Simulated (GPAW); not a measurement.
# 1T-ZnBr2 monolayer: simulated STM images

Wanted: filled- and empty-state images of 1T-ZnBr2 monolayer, with its work function.

Calculated with GPAW 26.7.0; GPAW, PAW setups; layer in a repeated cell with vacuum, relaxation of atoms and in-plane cell, in the first sound run; inputs show where later runs differ.

## (1) Set-up

The cell holds 3 atoms: 2 Br and 1 Zn. Its edges and angles: a = 3.315 Å, b = 3.315 Å, c = 16.827 Å, α = 90.0°, β = 90.0°, γ = 120.0°. Vacuum lies along c.

## (2) Relaxing the atoms

The atoms are relaxed first, since the surface dipole, and with it the work function, follows the positions of the outer layers.

Contents of run.py:

```python
import json
import numpy as np
from ase import Atoms
from ase.filters import FrechetCellFilter
from ase.optimize import BFGS
from gpaw import GPAW, PW

slab = Atoms(
    ['Br', 'Zn', 'Br'],
    positions=[
        [1.65730, 0.95684, 7.00000],
        [0.00000, 0.00000, 8.41332],
        [-0.00000, 1.91368, 9.82663]],
    cell=[[3.31459, 0.0, 0.0], [-1.6573, 2.87052, 0.0], [0.0, 0.0, 16.8266]],
    pbc=[True, True, True])

slab.calc = GPAW(mode=PW(600), xc='PBE', kpts={'size': (12, 12, 1), 'gamma': True},
                 occupations={'name': 'fermi-dirac', 'width': 0.05}, nbands='160%',
                 convergence={'density': 1e-05}, maxiter=200,
                 symmetry={'tolerance': 1e-3}, txt='slab.txt')
result = {}
# The in-plane cell is free; stress needs a cell that repeats along all three vectors
path = []
opt = BFGS(FrechetCellFilter(slab, mask=[1, 1, 0, 0, 0, 1]), maxstep=0.2)
opt.attach(lambda: path.append((slab.get_potential_energy(), slab.positions.tolist(), slab.get_forces().tolist())))
result['relaxed'] = bool(opt.run(fmax=0.02, steps=45))
result['path'] = path
result['cell'] = slab.cell.tolist()
print('in-plane lattice', slab.cell.cellpar().round(4)[[0, 1, 5]])
energy = slab.get_potential_energy()
fermi = slab.calc.get_fermi_level()
v = slab.calc.get_electrostatic_potential().mean((0, 1)) - fermi
n = slab.calc.get_pseudo_density().mean((0, 1))
L = slab.cell[2, 2]
z = np.arange(len(v)) * L / len(v)
low, high = slab.positions[:, 2].min(), slab.positions[:, 2].max()
below, above = np.interp([low - 4.8, high + 4.8], z, v)
slopes = [np.interp(x, z, np.gradient(v, z)) for x in (low - 4.8, high + 4.8)]
eps = np.array([[slab.calc.get_eigenvalues(k, s) for k in range(len(slab.calc.get_ibz_k_points()))]
                for s in range(slab.calc.get_number_of_spins())]) - fermi
top, bottom = eps[eps < 0].max(), eps[eps > 0].min()
dipole = slab.get_dipole_moment()[2]
print(f'energy {energy:.4f} eV, Fermi level {fermi:.4f} eV, dipole {dipole:.5f} e A')
print(f'potential 4.8 A off the faces, from the Fermi level: lower {below:.4f} eV, upper {above:.4f} eV')
print(f'slope of the potential there: lower {slopes[0]:.5f}, upper {slopes[1]:.5f} eV/A')
print(f'nearest levels on the mesh: {top:.4f} and {bottom:.4f} eV')
print('magnetic moment', round(slab.get_magnetic_moment(), 3))
result.update(energy=energy, fermi=fermi, dipole=dipole, below=below, above=above, slopes=slopes, edges=[top, bottom],
              z=z.tolist(), v=v.tolist(), n=n.tolist(), positions=slab.positions.tolist(),
              forces=slab.get_forces(apply_constraint=False).tolist(), moments=slab.get_magnetic_moments().tolist())
json.dump(result, open('result.json', 'w'))
```

Command:

```sh
> OMP_NUM_THREADS=1 OPENBLAS_NUM_THREADS=1 python run.py
```

Output:

```text
Step          Energy          fmax
BFGS:    0       -5.317287        3.954356
BFGS:    1       -5.905294        2.987362
BFGS:    2       -6.701734        1.069212
BFGS:    3       -6.798907        0.510396
BFGS:    4       -6.820761        0.439540
BFGS:    5       -6.833306        0.474911
BFGS:    6       -6.856593        0.438316
BFGS:    7       -6.879172        0.281753
BFGS:    8       -6.890540        0.094960
BFGS:    9       -6.892156        0.024540
BFGS:   10       -6.892248        0.002380
in-plane lattice [  3.7972   3.7972 120.0001]
energy -6.8922 eV, Fermi level -2.0976 eV, dipole 0.00024 e A
potential 4.8 A off the faces, from the Fermi level: lower 5.2665 eV, upper 5.2654 eV
slope of the potential there: lower 0.00025, upper 0.00029 eV/A
nearest levels on the mesh: -1.8223 and 1.6785 eV
magnetic moment 0.0
```

Run time: 6.7 min. Hardware: 1 thread of Arm Neoverse V2, shared host; peak memory 0.45 GiB.

This step gave:

```yaml
dipole_along_the_normal: 2.44e-4 e·Å
levels_nearest_the_fermi_level_on_the_mesh: -1.822, 1.679 eV from the Fermi level
```

Table of electrostatic potential energy of an electron (without an applied field's), less the Fermi level, planar mean by z:

```csv
z (Å),"electrostatic potential energy of an electron (without an applied field's), less the Fermi level, planar mean (eV)"
0.0,5.27
0.5,5.27
1.0,5.27
1.5,5.27
2.0,5.27
2.5,5.27
3.0,5.27
3.5,5.27
4.0,5.26
4.5,5.25
5.0,5.17
5.5,4.78
6.0,2.89
6.5,-4.69
7.0,-12.1
7.5,-4.24
8.0,-4.11
8.5,-6.85
9.0,-2.93
9.5,-7.03
10.0,-11.6
10.5,-1.08
11.0,3.89
11.5,4.99
12.0,5.21
12.5,5.25
13.0,5.26
13.5,5.26
14.0,5.27
14.5,5.27
15.0,5.27
15.5,5.27
16.0,5.27
16.5,5.27
```

Pseudo valence density, planar mean against z:

```csv
z (Å),"pseudo valence density, planar mean (e/Å³)"
3.5,4.8e-5
4.0,2.3e-4
4.5,0.00115
5.0,0.00565
5.5,0.0281
6.0,0.126
6.5,0.311
7.0,0.317
7.5,0.347
8.0,0.537
8.5,1.10
9.0,0.360
9.5,0.362
10.0,0.310
10.5,0.258
11.0,0.0770
11.5,0.0161
12.0,0.00325
12.5,6.6e-4
13.0,1.4e-4
13.5,2.8e-5
```

The relaxation lowered the energy of the cell by 1.57 eV (energies extrapolated to zero smearing; the optimiser's log prints free energies). The largest force left on a free atom is 0.0024 eV/Å.

## (3) Plane waves, PBE

With the geometry fixed, the planar mean of the potential gives the vacuum level on each side.

This step: GPAW, PAW setups; slab in vacuum (GPAW 26.7.0).

The cell differs from the one that the last finished run ended in (c 16.827 → 16.965 Å).

Contents of run.py:

```python
import json
import numpy as np
from ase import Atoms
from ase.dft.stm import STM
from gpaw import GPAW, PW

slab = Atoms(
    ['Br', 'Zn', 'Br'],
    positions=[
        [1.89863, 1.09617, 7.00000],
        [0.00000, -0.00000, 8.48265],
        [0.00000, 2.19234, 9.96528]],
    cell=[[3.79724, 0.0, 0.0], [-1.89863, 3.28851, 0.0], [0.0, 0.0, 16.9653]],
    pbc=[True, True, False])

slab.calc = GPAW(mode=PW(400), xc='PBE', kpts={'size': (12, 12, 1), 'gamma': True},
                 occupations={'name': 'fermi-dirac', 'width': 0.05}, nbands='160%',
                 convergence={'density': 1e-05}, maxiter=200,
                 poissonsolver={'dipolelayer': 'xy'},
                 symmetry={'tolerance': 1e-3}, txt='slab.txt')
result = {}
energy = slab.get_potential_energy()
fermi = slab.calc.get_fermi_level()
v = slab.calc.get_electrostatic_potential().mean((0, 1)) - fermi
n = slab.calc.get_pseudo_density().mean((0, 1))
L = slab.cell[2, 2]
z = np.arange(len(v)) * L / len(v)
low, high = slab.positions[:, 2].min(), slab.positions[:, 2].max()
below, above = np.interp([low - 4.8, high + 4.8], z, v)
slopes = [np.interp(x, z, np.gradient(v, z)) for x in (low - 4.8, high + 4.8)]
eps = np.array([[slab.calc.get_eigenvalues(k, s) for k in range(len(slab.calc.get_ibz_k_points()))]
                for s in range(slab.calc.get_number_of_spins())]) - fermi
top, bottom = eps[eps < 0].max(), eps[eps > 0].min()
dipole = slab.get_dipole_moment()[2]
print(f'energy {energy:.4f} eV, Fermi level {fermi:.4f} eV, dipole {dipole:.5f} e A')
print(f'potential 4.8 A off the faces, from the Fermi level: lower {below:.4f} eV, upper {above:.4f} eV')
print(f'slope of the potential there: lower {slopes[0]:.5f}, upper {slopes[1]:.5f} eV/A')
print(f'nearest levels on the mesh: {top:.4f} and {bottom:.4f} eV')
print('magnetic moment', round(slab.get_magnetic_moment(), 3))
result.update(energy=energy, fermi=fermi, dipole=dipole, below=below, above=above, slopes=slopes, edges=[top, bottom],
              z=z.tolist(), v=v.tolist(), n=n.tolist(), positions=slab.positions.tolist(),
              forces=slab.get_forces(apply_constraint=False).tolist(), moments=slab.get_magnetic_moments().tolist())

# Images need the states of the whole zone, up to time reversal
slab.calc = slab.calc.fixed_density(symmetry={'point_group': False}, txt='states.txt', nbands='250%',
                                    convergence={'bands': 'CBM+1.3'})
stm = STM(slab)
result['stm'] = []
for bias in [-1.0, 1.0]:
    height = high + 3.0
    current = stm.get_averaged_current(bias, height)
    x, y, h = stm.scan(bias, current)
    i, f = divmod(height / L * stm.ldos.shape[2], 1)
    I = abs((1 - f) * stm.ldos[:, :, int(i)] + f * stm.ldos[:, :, int(i) + 1])
    print(f'bias {bias} V: mean current at 3.0 A {current:.4e}, corrugation {np.ptp(h):.4f} A')
    result['stm'].append(dict(bias=bias, current=current, h=(h - high).tolist(), I=I.tolist()))
json.dump(result, open('result.json', 'w'))
```

Output:

```text
energy -6.8432 eV, Fermi level -1.8405 eV, dipole -0.00031 e A
potential 4.8 A off the faces, from the Fermi level: lower 4.9819 eV, upper 4.9842 eV
slope of the potential there: lower -0.00003, upper 0.00003 eV/A
nearest levels on the mesh: -2.1043 and 1.3914 eV
magnetic moment 0.0
bias -1.0 V: mean current at 3.0 A 0.0000e+00, corrugation 0.0000 A
bias 1.0 V: mean current at 3.0 A 0.0000e+00, corrugation 0.0000 A
```

Wall time 1.8 min (1 thread); peak memory 0.44 GiB.

This step gave:

| Property | Result |
| --- | --- |
| dipole along the normal | -3.05e-4 e·Å |
| levels nearest the Fermi level on the mesh | -2.104, 1.391 eV from the Fermi level |
| upper work function | 4.984 eV |
| lower work function | 4.982 eV |
| upper ionisation energy | 7.089 eV |

Table of electrostatic potential energy of an electron (without an applied field's), less the Fermi level, planar mean by z:

```csv
z (Å),"electrostatic potential energy of an electron (without an applied field's), less the Fermi level, planar mean (eV)"
0,4.98
1,4.98
2,4.98
3,4.98
4,4.98
5,4.90
6,3.07
7,-12.6
8,-3.83
9,-3.57
10,-12.4
11,3.27
12,4.91
13,4.98
14,4.98
15,4.98
16,4.98
```

The pseudo valence density, planar mean by z:

```csv
z (Å),"pseudo valence density, planar mean (e/Å³)"
0.00,0
0.42,0
0.85,0
1.27,0
1.91,1.2e-6
2.33,2.0e-6
2.76,4.7e-6
3.18,1.5e-5
3.61,5.5e-5
4.03,2.0e-4
4.45,7.7e-4
4.88,0.00295
5.51,0.0226
5.94,0.0853
6.36,0.245
6.79,0.319
7.21,0.343
7.63,0.337
8.06,0.496
8.69,0.923
9.12,0.328
9.54,0.365
9.97,0.309
10.39,0.313
10.82,0.155
11.24,0.0444
11.88,0.00580
12.30,0.00150
12.72,3.9e-4
13.15,1.0e-4
13.57,2.6e-5
14.00,6.4e-6
14.42,0
14.84,0
15.48,0
15.90,0
16.33,0
16.75,0
```

The layer is gapped, so the Fermi level lies somewhere inside the gap, set by smearing and numerics, and these work functions are no property of the material; the band edges below the vacuum level are. The potential is flat to 3.4e-5 eV/Å where it is read, so the vacuum is wide enough. At -1 and 1 V the search found no usable constant-current contour near the set height, since the window lies inside the gap and carries no current, so the printed corrugation is no image; it is left out.

## (4) Outcome

| Item | Value |
| --- | --- |
| work function, both faces (Fermi level placed in the gap by the smearing) | 4.98 eV |
| ionisation energy from the upper face (highest filled level on the mesh) | 7.09 eV |
| electron affinity from the upper face (lowest empty Kohn-Sham level on the mesh) | 3.59 eV |
| dipole along the normal | -3.1e-4 e Å, near the numerical noise |

With plane waves and PBE the ionisation energy from the upper face is 7.09 eV and the Kohn-Sham electron affinity 3.59 eV. The levels nearest the Fermi level on the mesh lie 3.50 eV apart, so the slab is gapped there: the smearing puts the Fermi level inside the gap, and from either face the ionisation energy is the work function plus 2.1 eV. Both are Kohn-Sham levels on the mesh, and semilocal gaps are too small, so the affinity tends to come out too large and the ionisation energy too small. The starting lattice was a guess from atomic radii; the relaxation moved it by 15 %. The small printed dipole stands for a step of 4.4 meV from the lower to the upper face, and the probes find 2.3 meV; values this small are near the numerical noise of both. The layer's cell and atoms come from the relaxation; spin-orbit coupling and temperature are left out.

[Logs are printed without paths, hosts, clocks, repeated set-up lines and the standing remarks that a program may print on its own settings, such as how far it seeks lower states.]

[Hosts, paths, dates, database ids (printed as entryN), source tags and the programs' standing remarks are cut or masked in the printed files.]
